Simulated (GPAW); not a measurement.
## Cr2NOS MXene monolayer: dipole along the normal against field, fitted and tested on a withheld row

System: Cr2NOS MXene monolayer, 1 S, 2 Cr, 1 N and 1 O in the cell. Cell as run: a = 2.915, b = 2.915, c = 20.928 Å, angles 90.0, 90.0, 120.0°, 5 atoms. From the study “Screening of a field by Cr2NOS MXene monolayer”.

Method: GPAW, PAW setups; layer in a repeated cell with vacuum, relaxation of atoms and in-plane cell; induced dipole against applied field (GPAW 26.7.0). Settings shared by all rows: cutoff 500 eV. The relaxation of atoms and cell ran in a fully periodic cell without the dipole layer, so the atoms of this polar layer felt a small spurious field. One magnetic start was tried; another order may lie lower. The layer's cell and atoms come from the relaxation; spin-orbit coupling and temperature are left out.

Results; the value marked ? is withheld:

```csv
field (V/Å),dipole along the normal (e·Å)
-0.2,-0.1196
-0.1,-0.0930
-0.05,-0.0796
0,-0.0665
0.05,?
0.1,-0.0396
0.2,-0.0128
0.3,0.0139
```

Q: Fit the rows given and predict the dipole along the normal at field = 0.05 V/Å.

**Law.** In a weak field the induced dipole is proportional to the field, so the points should lie on a straight line whose intercept is the permanent dipole. In symbols, p = c0 + c1 F, with dipole along the normal in e·Å.

**Fit.** Least squares on 7 rows: the means are 0.0357143 for F and -0.0567429 for the value; the sums about the means are Sxx = 0.183571 and Sxy = 0.0490357. So c1 = Sxy/Sxx = 0.267121 and c0 = -0.0567429 − c1 × 0.0357143 = -0.066283.

```csv
field (V/Å),computed,fit,computed − fit
-0.2,-0.1196,-0.11971,0.00011
-0.1,-0.0930,-0.09300,0.00000
-0.05,-0.0796,-0.07964,0.00004
0,-0.0665,-0.06628,-0.00022
0.1,-0.0396,-0.03957,-0.00003
0.2,-0.0128,-0.01286,0.00006
0.3,0.0139,0.01385,0.00005
```

The slope, 0.267 e Å²/V, is the response of the cell; times 14.40 eV Å it is a polarisability volume α of 3.85 Å³. Over the cell's area of 7.359 Å², 4πα/A = 6.57 Å, which in a slab model is d (1 − 1/ε).

**Prediction.** At field = 0.05 V/Å the law predicts -0.05293 e·Å. The computed value is -0.0529 e·Å, within one unit of its last digit of the prediction. The row lies between fitted rows, so this is an interpolation. The miss is of the size of the rounding of the printed values.

Wall times in the study that this comes from, which may hold more runs than are used here (GPAW, whole script, PBE, spin-polarised, Cr2SNO, 5 atoms, k-mesh 12×12, cutoff 500 eV): 8 runs, 3.1 to 15 min each, on 1 thread of Arm Neoverse V1, shared host.

[Logs are printed without paths, hosts, clocks, repeated set-up lines and the standing remarks that a program may print on its own settings, such as how far it seeks lower states.]

[Hosts, paths, dates, database ids (printed as entryN), source tags and the programs' standing remarks are cut or masked in the printed files.]
